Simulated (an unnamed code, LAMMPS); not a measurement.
# Molecular dynamics of free surface of ionic liquid triethylsulfonium formate with water at 300 K (81 atoms), part 3 of 3

Aim: follow free surface of ionic liquid triethylsulfonium formate with water at 300 K (81 atoms) for a short time with forces from DFT, then look at structure and electrons in the last frame.

unnamed code; Kohn-Sham DFT, revPBE+D3(BJ), PAW (set soft_2), plane waves.

The cell: 21 C, 3 S, 50 H and 7 O. The network of contacts between molecules at the start is that of the classical potential that made the cell. The Brillouin zone is sampled at Γ only, in a cell whose shortest periodic width is 8 Å.

So far. Step 4 (Dynamics at 300 K): Over the second half of 200 fs the temperature averages 329 K with swings of 21 K r.m.s. The conserved energy stays within 0.10 meV/atom, peak to peak. From first frame to last O has the largest mean square displacement, 1.2 Å² at the end; the farthest move is 2.39 Å. The run spans 0.20 ps, too short for its means to be equilibrium values.

### Step 6. Single point at the last frame

The last frame is solved once more, with the analyses that the dynamics left out.

File input.yaml:

```yaml
crystal:
  lattice:
    - [8.48017, 0.0, 0.0]
    - [0.0, 8.48017, 0.0]
    - [0.0, 0.0, 21.22254]
  atoms:
    - { symbol: C, position: [0.89027, 0.19662, 0.57561] }
    - { symbol: C, position: [0.87251, 0.03956, 0.60352] }
    - { symbol: S, position: [0.70294, 0.9326, 0.57263] }
    - { symbol: C, position: [0.71782, 0.74374, 0.61154] }
    - { symbol: C, position: [0.84942, 0.63545, 0.58573] }
    - { symbol: C, position: [0.54019, 0.00545, 0.61958] }
    - { symbol: C, position: [0.39295, 0.98413, 0.57516] }
    - { symbol: H, position: [0.78926, 0.27489, 0.58226] }
    - { symbol: H, position: [0.99218, 0.26179, 0.59523] }
    - { symbol: H, position: [0.9048, 0.17583, 0.52462] }
    - { symbol: H, position: [0.97642, 0.96396, 0.60238] }
    - { symbol: H, position: [0.83668, 0.0592, 0.65439] }
    - { symbol: H, position: [0.60336, 0.68793, 0.6082] }
    - { symbol: H, position: [0.74578, 0.77716, 0.66157] }
    - { symbol: H, position: [0.84588, 0.52396, 0.6146] }
    - { symbol: H, position: [0.96508, 0.69237, 0.58794] }
    - { symbol: H, position: [0.8239, 0.6068, 0.53778] }
    - { symbol: H, position: [0.5546, 0.93992, 0.66224] }
    - { symbol: H, position: [0.55608, 0.1277, 0.62908] }
    - { symbol: H, position: [0.28179, 0.0035, 0.60144] }
    - { symbol: H, position: [0.40115, 0.86593, 0.55513] }
    - { symbol: H, position: [0.3962, 0.07555, 0.54002] }
    - { symbol: C, position: [0.06471, 0.28892, 0.00272] }
    - { symbol: C, position: [0.18185, 0.42975, 0.00453] }
    - { symbol: S, position: [0.3639, 0.37347, 0.0376] }
    - { symbol: C, position: [0.47542, 0.55687, 0.03477] }
    - { symbol: C, position: [0.43402, 0.65815, 0.09024] }
    - { symbol: C, position: [0.46774, 0.26274, 0.97431] }
    - { symbol: C, position: [0.41347, 0.10112, 0.95053] }
    - { symbol: H, position: [0.07442, 0.21803, 0.0465] }
    - { symbol: H, position: [0.10682, 0.20337, 0.96401] }
    - { symbol: H, position: [0.94671, 0.31899, 0.99497] }
    - { symbol: H, position: [0.14499, 0.51977, 0.03891] }
    - { symbol: H, position: [0.21064, 0.48709, 0.96158] }
    - { symbol: H, position: [0.59616, 0.5104, 0.03295] }
    - { symbol: H, position: [0.45832, 0.59457, 0.98656] }
    - { symbol: H, position: [0.50768, 0.76613, 0.0912] }
    - { symbol: H, position: [0.31242, 0.69694, 0.09057] }
    - { symbol: H, position: [0.46425, 0.5896, 0.13369] }
    - { symbol: H, position: [0.46972, 0.34739, 0.93683] }
    - { symbol: H, position: [0.57675, 0.23419, 0.99666] }
    - { symbol: H, position: [0.30122, 0.12387, 0.92806] }
    - { symbol: H, position: [0.49977, 0.05166, 0.91375] }
    - { symbol: H, position: [0.40431, 0.00703, 0.98283] }
    - { symbol: C, position: [0.36206, 0.67653, 0.79138] }
    - { symbol: C, position: [0.20656, 0.61488, 0.76251] }
    - { symbol: S, position: [0.13928, 0.4418, 0.80646] }
    - { symbol: C, position: [0.93083, 0.47073, 0.79153] }
    - { symbol: C, position: [0.85184, 0.49915, 0.85751] }
    - { symbol: C, position: [0.18095, 0.27405, 0.75727] }
    - { symbol: C, position: [0.15777, 0.12684, 0.79878] }
    - { symbol: H, position: [0.33271, 0.74005, 0.83167] }
    - { symbol: H, position: [0.41676, 0.75922, 0.75626] }
    - { symbol: H, position: [0.44326, 0.58217, 0.804] }
    - { symbol: H, position: [0.11421, 0.70185, 0.76685] }
    - { symbol: H, position: [0.20282, 0.56626, 0.71555] }
    - { symbol: H, position: [0.91526, 0.57129, 0.76147] }
    - { symbol: H, position: [0.88936, 0.36539, 0.76702] }
    - { symbol: H, position: [0.93717, 0.54919, 0.88801] }
    - { symbol: H, position: [0.75164, 0.57525, 0.84942] }
    - { symbol: H, position: [0.82106, 0.38641, 0.87786] }
    - { symbol: H, position: [0.29889, 0.30389, 0.74323] }
    - { symbol: H, position: [0.08295, 0.28805, 0.72504] }
    - { symbol: H, position: [0.1054, 0.02991, 0.76898] }
    - { symbol: H, position: [0.06665, 0.14851, 0.83584] }
    - { symbol: H, position: [0.27405, 0.08289, 0.81556] }
    - { symbol: O, position: [0.34241, 0.56855, 0.61969] }
    - { symbol: C, position: [0.38782, 0.43746, 0.60822] }
    - { symbol: O, position: [0.50738, 0.36673, 0.63347] }
    - { symbol: H, position: [0.32332, 0.35977, 0.57707] }
    - { symbol: O, position: [0.67306, 0.99844, 0.74955] }
    - { symbol: C, position: [0.78706, 0.94407, 0.77805] }
    - { symbol: O, position: [0.87935, 0.83677, 0.75642] }
    - { symbol: H, position: [0.82167, 0.99375, 0.82522] }
    - { symbol: O, position: [0.76875, 0.04173, 0.9718] }
    - { symbol: C, position: [0.72269, 0.94635, 0.01203] }
    - { symbol: O, position: [0.67065, 0.96812, 0.06678] }
    - { symbol: H, position: [0.73553, 0.80935, 0.99877] }
    - { symbol: O, position: [0.55288, 0.29347, 0.75511] }
    - { symbol: H, position: [0.60304, 0.18692, 0.75477] }
    - { symbol: H, position: [0.53334, 0.32518, 0.70975] }
kpoints:
  mp_grid: { grid: [1, 1, 1] }
hamiltonian:
  xc: revpbe
  dispersion: d3bj
scf:
  occupations: { method: gaussian, width: 0.05 }
output:
  forces: true
  populations: true
  dos:
    method: { smearing: { sigma: 0.08 } }
    de: 0.1
    projected: { site_lists: { C: [C], H: [H], O: [O], S: [S] } }
  eigenvalues: true
  write_density: true
  write_potential: true
  volumetric_format: npy
```

The run is started by

```console
$ dft run input.yaml --threads 4 --pin off --max-ram 8192MiB --backend cpu --events-out ev --progress --plain --runs-dir out
```

Numbers of over 12 decimals in the logs are rounded to 6 here.

The program printed:

```text
[...]
Crystal: 81 atoms, lattice volume = 1526.183 Å³
Basis set: ecut = 420 eV, 29823 PW (Γ), exchange–correlation on 120×120×288 points (8 copies of the dense FFT grid, shifted against one another)
Bands: 178, of which v1, the nominal top of the filled ones, is band 97 counted from 1 (96 counted from 0)
Symmetry: 1 space group operations
[...]
k-points: 1
[...]
SCF iter   1: F=—  HF=-12794.542377 eV  |F-HF|=—  |Δ(HF+E_count)|=         —  Δρ=5.89e-3  dr2=1.18e0  ethr=1.77e-3  ⟨swp⟩=5.0  Hψ=772  notcnv=0  defer=58
[...]
SCF iter  10: F=-12794.141450 eV  HF=-12794.141450 eV  |F-HF|=1.61e-8  |Δ(HF+E_count)|=   1.32e-8  Δρ=1.33e-6  dr2=1.88e-8  ethr=5.15e-11  ⟨swp⟩=21.0  Hψ=1802  notcnv=0
SCF 1 converged in 10 iterations: F = -12794.141450 eV  dr2 = 1.88e-8
[...]
WARN: The output density's exchange-correlation potential varies sharply where the density is thin. Do not read a vacuum level from v_tot or v_xc, or from such a field of the output density. On a cell that repeats whose density bears no net charge and no dipole along the vacuum's axis use v_es (v_loc + v_h of the components); [...]
SCF converged after 10 iterations
Free energy (F): -12794.141450 eV
[...]
Internal energy: -12794.141450 eV  (E = F + TS)
E sigma→0 (E₀):  -12794.141450 eV
Fermi energy:    -0.197349 eV
[...]
--- Forces (eV/Å), atoms counted from 1 ---
  atom   1  C      0.49909798     1.07735467    -1.63337829
  atom   2  C     -1.03979211    -0.35883117     3.13688905
  atom   3  S      0.26994618    -0.04410373    -0.42863897
  atom   4  C      1.55796957    -0.16104712     0.96067300
  atom   5  C     -0.56467039     0.04036004     1.12114933
  atom   6  C     -0.92139198    -0.22488288    -1.73615482
  atom   7  C      0.58032330    -0.20280245     1.59469384
  atom   8  H     -0.35781668    -0.15592347     0.09116088
  atom   9  H     -0.05100726    -0.40404427    -0.25347157
  atom  10  H      0.29414947     0.71097243    -0.06651718
  atom  11  H      0.15069058    -0.22824685    -0.22154985
  atom  12  H      0.49460280    -0.70797896    -0.65828046
  atom  13  H     -0.55505682    -0.08747426     0.00107062
  atom  14  H     -0.30214888    -0.28791911    -0.46821952
[...]
atom  80  H     -0.35061786     0.30375952    -0.09992441
  atom  81  H      0.43953361    -0.22024108     0.66990586
  max |Σ_I F_I| component: 9.12e-5 eV/Å
--- Band table (eV) ---
[...]
--- Löwdin populations: 81 sites ---
  site symbol       q [e]
     0      C      4.4442
     1      C      4.3338
     2      S      5.2368
[...]
80      H      0.6357
  spilling = 0.015590 (of n_electrons = 194.000000)
```

It took 8.2 s on 4 threads of Arm Neoverse V2, shared host; peak memory 1.3 GiB; 31 s of CPU time.

The program notes that the exchange-correlation potential is rough where the density is thin.

Read from the output:

| Item | Value |
| --- | --- |
| free energy | -12794.1414 eV |
| free energy per atom | -157.9524 eV/atom |
| SCF cycles | 10 |
| r.m.s. force component | 0.8458 eV/Å |
| longest force | 3.745 eV/Å |
| Fermi energy | -0.1973 eV |
| gap (highest filled to lowest empty level) | 2.746 eV |
| spilling of the projection | 0.01559 |

Neighbours are counted within 1.34 Å (H-C), 1.21 Å (H-O), 1.85 Å (C-C), 1.73 Å (C-O), 2.21 Å (C-S), the cutoffs taken from the dynamics.

Length of the force by element and coordination:

```
element  coordination  atoms  mean length of the force (eV/Å)  spread  least   most
      C           all     21                             2.03   0.757   1.17   3.66
      C             3      3                             2.87   0.657   2.06   3.66
      C             4     18                             1.89   0.680   1.17   3.54
      H           all     50                            0.878   0.437  0.251   2.13
      O           all      7                             1.28    1.17  0.378   3.74
      O             1      6                             1.43    1.20  0.409   3.74
      O             2      1                            0.378       0  0.378  0.378
      S           all      3                             1.27   0.590  0.508   1.94
```

Löwdin charges by element and coordination (they lack the spilled electrons, 0.037 e an atom on average):

```
element  coordination  atoms  mean charge (e)  spread    least    most
      C           all     21           -0.277   0.293   -0.461   0.444
      C             3      3            0.431  0.0094    0.423   0.444
      C             4     18           -0.394  0.0515   -0.461  -0.329
      H           all     50            0.211  0.0533  -0.0145   0.374
      O           all      7           -0.576  0.0903   -0.783  -0.495
      O             1      6           -0.542  0.0349   -0.582  -0.495
      O             2      1           -0.783       0   -0.783  -0.783
      S           all      3            0.770  0.0157    0.754   0.791
```

States in the cell by windows of 1 eV, zero at the Fermi level; the larger projections on atomic orbitals stand beside the total:

```
from (eV)  to (eV)  total   C p  H s   O p  S p  C s
      -14      -13    7.3   1.4  2.3   0.0  0.5  2.9
      -13      -12    8.7   1.9  2.6   0.0  0.5  2.9
      -12      -11    2.0   0.5  0.5   0.0  0.1  0.4
      -11      -10    4.7   1.9  1.1   0.6  0.2  0.5
      -10       -9   15.5   8.8  3.5   0.4  1.5  0.6
       -9       -8   18.0   9.8  4.3   1.7  1.1  0.5
       -8       -7   19.8  11.7  4.3   2.0  0.7  0.1
       -7       -6   32.7  16.2  8.2   5.7  1.1  0.1
       -6       -5   21.2   9.8  4.8   3.3  2.4  0.0
       -5       -4    6.0   1.2  0.8   1.7  1.8  0.0
       -4       -3    0.0   0.0  0.0   0.0  0.0  0.0
       -3       -2   12.5   0.2  0.5  11.6  0.0  0.1
       -2       -1    7.5   0.1  0.7   6.5  0.0  0.1
       -1        1    0.0   0.0  0.0   0.0  0.0  0.0
        1        2   13.6   3.4  1.5   0.0  4.0  1.5
        2        3    9.2   1.7  2.2   0.1  0.5  0.8
        3        4   26.9   5.6  5.1   1.6  0.6  1.7
        4        5   25.6   3.4  5.3   0.6  0.3  1.5
```

The curve was stored every 0.10 eV, coarse against its broadening of 0.08 eV, so these counts are rough.

Between -23 and -14 eV lie 38 more states.

The levels nearest the highest filled one (over half full), pooled over k-points and spins:

```
level less the highest filled one (eV)  occupation
                                -0.737           2
                                -0.702           2
                                -0.554           2
                                -0.491           2
                                -0.178           2
                                     0           2
                                  2.75           0
                                  2.85           0
                                  2.99           0
                                  3.08           0
                                  3.20           0
                                  3.30           0
```

Planar average of the electrostatic potential energy along the normal, with the Fermi level as zero, after a running mean with a triangular window 4 Å wide at its base:

```
height (Å)  potential energy (eV)
       0.0                  -1.88
       0.6                  -1.71
       1.2                  -0.84
       1.8                   0.34
       2.4                   1.47
       2.9                   2.27
       3.7                   2.78
       4.3                   2.93
       4.9                   2.95
       5.5                   2.93
       6.0                   2.91
       6.6                   2.88
       7.2                   2.85
       7.8                   2.82
       8.4                   2.79
       9.0                   2.75
       9.6                   2.63
      10.2                   2.24
      10.9                   0.99
      11.5                  -0.61
      12.1                  -2.10
      12.7                  -2.70
      13.3                  -1.98
      13.9                  -0.55
      14.4                   0.38
      15.0                   0.13
      15.6                  -1.07
      16.2                  -2.21
      16.8                  -2.36
      17.4                  -1.55
      18.1                  -0.02
      18.7                   0.74
      19.3                   0.71
      19.9                  -0.03
      20.5                  -1.04
      21.1                  -1.79
```

Valence density in the cb plane at fractional x = 0.342, with atoms of S and C and H and O within 0.2 Å of it. It is the smooth field of the valence electrons, not physical close to the nuclei.

Values in e/Å³, 12 rows by 16 columns, each cell a mean:
```
0.0 0.0 0.0 0.0 0.0 0.0 0.0 0.3 1.1 0.3 0.0 0.0 0.0 0.0 0.0 0.0
0.0 0.0 0.0 0.0 0.0 0.0 0.0 0.2 0.4 0.0 0.0 0.0 0.0 0.1 0.0 0.0
0.0 0.0 0.0 0.0 0.0 0.0 0.0 0.0 0.1 0.0 0.0 0.1 0.4 0.8 0.2 0.0
0.0 0.0 0.0 0.0 0.0 0.0 0.0 0.0 0.1 0.2 0.0 0.1 1.1 1.7 0.3 0.0
0.0 0.0 0.0 0.0 0.0 0.0 0.0 0.0 0.7 3.3 0.2 0.1 0.7 0.7 0.1 0.0
0.0 0.0 0.0 0.0 0.0 0.0 0.0 0.0 0.9 3.9 0.2 0.0 0.1 0.1 0.0 0.0
0.0 0.0 0.0 0.0 0.0 0.0 0.0 0.1 0.9 1.2 0.1 0.0 0.0 0.0 0.0 0.0
0.0 0.0 0.0 0.0 0.0 0.0 0.0 0.1 1.2 0.5 0.0 0.1 0.1 0.0 0.0 0.0
0.0 0.0 0.0 0.0 0.0 0.0 0.0 0.0 0.2 0.1 0.0 0.2 0.2 0.0 0.0 0.0
0.0 0.0 0.0 0.0 0.0 0.0 0.0 0.0 0.0 0.0 0.0 0.0 0.1 0.0 0.0 0.2
0.0 0.0 0.0 0.0 0.0 0.0 0.0 0.2 0.2 0.1 0.0 0.0 0.0 0.1 0.0 0.6
0.0 0.0 0.0 0.0 0.0 0.0 0.0 0.5 1.1 0.3 0.0 0.0 0.0 0.1 0.0 0.2
```
Columns run along c (16.0 Å, from fractional 0.19 to 0.94 of the cell), rows up along b (8.5 Å). Atoms in or near the plane, at fractional coordinates: C at (0.79, 0.68), H at (0.83, 0.74), O at (0.62, 0.57), H at (0.58, 0.36).

Electrostatic potential energy in the cb plane at fractional x = 0.342, with atoms of S and C and H and O within 0.2 Å of it. With pseudopotentials it is smooth inside the atoms' cores, unlike the true potential.

Values in eV, 12 rows by 16 columns, each cell a mean:
```
  3   3   3   3   3   2  -4 -17   0   3   3   3   2   2   2   1
  3   3   3   3   3   2  -1  -1   3   3   2   2   2   2   2   2
  3   3   3   3   3   3   2   3   4   3   1  -4 -11  -1   2   2
  3   3   3   3   3   3   3   4   3   4   1 -19 -20  -1   2   1
  3   3   3   3   3   3   4  -4 -17   3   2 -12  -8   2   1   1
  3   3   3   3   3   3   3  -9 -20   3   2   0   1   2   1   0
  3   3   3   3   3   3   2 -15 -15   2   2   1   1   2   1  -1
  3   3   3   3   3   3   1 -18  -6   2  -1   0   2   2   1  -1
  3   3   3   3   3   3   2   0   3   3  -4  -1   2   2   1  -1
  3   3   3   3   3   2   2   2   3   3   2   2   2   2  -1  -3
  3   3   3   3   3   2  -2   0   2   3   3   2  -1   2 -10 -14
  3   3   3   3   3   2  -5 -16   0   3   3   2   0   2  -1  -5
```
Columns run along c (16.0 Å, from fractional 0.24 to 1.00 of the cell; values clipped at the 3rd and 97th percentile), rows up along b (8.5 Å). Atoms in or near the plane, at fractional coordinates: C at (0.79, 0.68), H at (0.83, 0.74), O at (0.62, 0.57), H at (0.58, 0.36).

Mean Löwdin charges: C -0.28, H +0.21, O -0.58, S +0.77 e (they miss 1.6 % of the electrons, so they add up to more than the cell's charge).

Local excerpt of 13 atoms (numbers count through the whole input) about O67, which bears the longest force; x, y, z are measured from there.

```
atom      x      y      z  distance (Å)  bonds  Löwdin charge (e)     Fx     Fy  Fz (eV/Å)
 O67   0.00   0.00   0.00          0.00      1              -0.50  -1.39   3.47       0.27
 C68   0.39  -1.11  -0.24          1.20      3               0.42   2.10  -2.83       0.99
 H70  -0.16  -1.77  -0.90          1.99      1               0.09  -0.87  -0.58      -1.14
 O69   1.40  -1.71   0.29          2.23      1              -0.58   0.13   0.04      -0.38
 H56  -1.18  -0.02   2.03          2.35      1               0.23   0.69   0.34      -0.81
 H13   2.21   1.01  -0.24          2.45      1               0.24  -0.56  -0.09       0.00
 H21   0.50   2.52  -1.37          2.91      1               0.21  -0.62  -0.11      -0.19
 H81   1.62  -2.06   1.91          3.25      1               0.36   0.44  -0.22       0.67
 C46  -1.15   0.39   3.03          3.27      4              -0.34   0.84  -0.49       0.84
 H53   0.63   1.62   2.90          3.38      1               0.22  -0.08  -0.59       0.65
 H16  -3.20   1.05  -0.67          3.43      1               0.20   0.16  -0.19       0.18
 H62  -0.37  -2.24   2.62          3.47      1               0.24   0.77  -0.63      -0.80
  C4   3.18   1.49  -0.17          3.52      4              -0.35   1.56  -0.16       0.96
```

The column of bonds counts only the pairs H-C within 1.34 Å, H-O within 1.21 Å, C-C within 1.85 Å, C-O within 1.73 Å, C-S within 2.21 Å; other neighbours, such as metal atoms beside each other in a compound, aren't counted, and periodic images can show an atom twice.

### Step 7. Outcome

```json
{"mean temperature, second half": "328.7 K", "temperature swing, second half": "20.74 K", "slope of the conserved energy against time, by least squares": "-0.2178 meV/atom/ps", "free energy per atom": "-157.9524 eV/atom", "r.m.s. force component": "0.8458 eV/Å", "gap (highest filled to lowest empty level)": "2.746 eV", "wall time of the 3 DFT runs": "17 min"}
```

Over the second half of 200 fs the temperature averages 329 K with swings of 21 K r.m.s. The conserved energy stays within 0.10 meV/atom, peak to peak. The run spans 0.20 ps, too short for its means to be equilibrium values. Counting bonds as in the table, 86 % of C atoms have 4, all H atoms have 1, 86 % of O atoms have 1 and all S atoms have 3 bonded neighbours. Filled and empty levels are parted by 2.75 eV (at Γ alone); a semilocal functional tends to put such gaps too low.

Caveats: The network of contacts between molecules at the start is that of the classical potential that made the cell; DFT moved the atoms only locally, and no bond changed.

[Logs are printed without paths, hosts, clocks, repeated set-up lines and the standing remarks that a program may print on its own settings, such as how far it seeks lower states.]

[Hosts, paths, dates, database ids (printed as entryN), source tags and the programs' standing remarks are cut or masked in the printed files.]
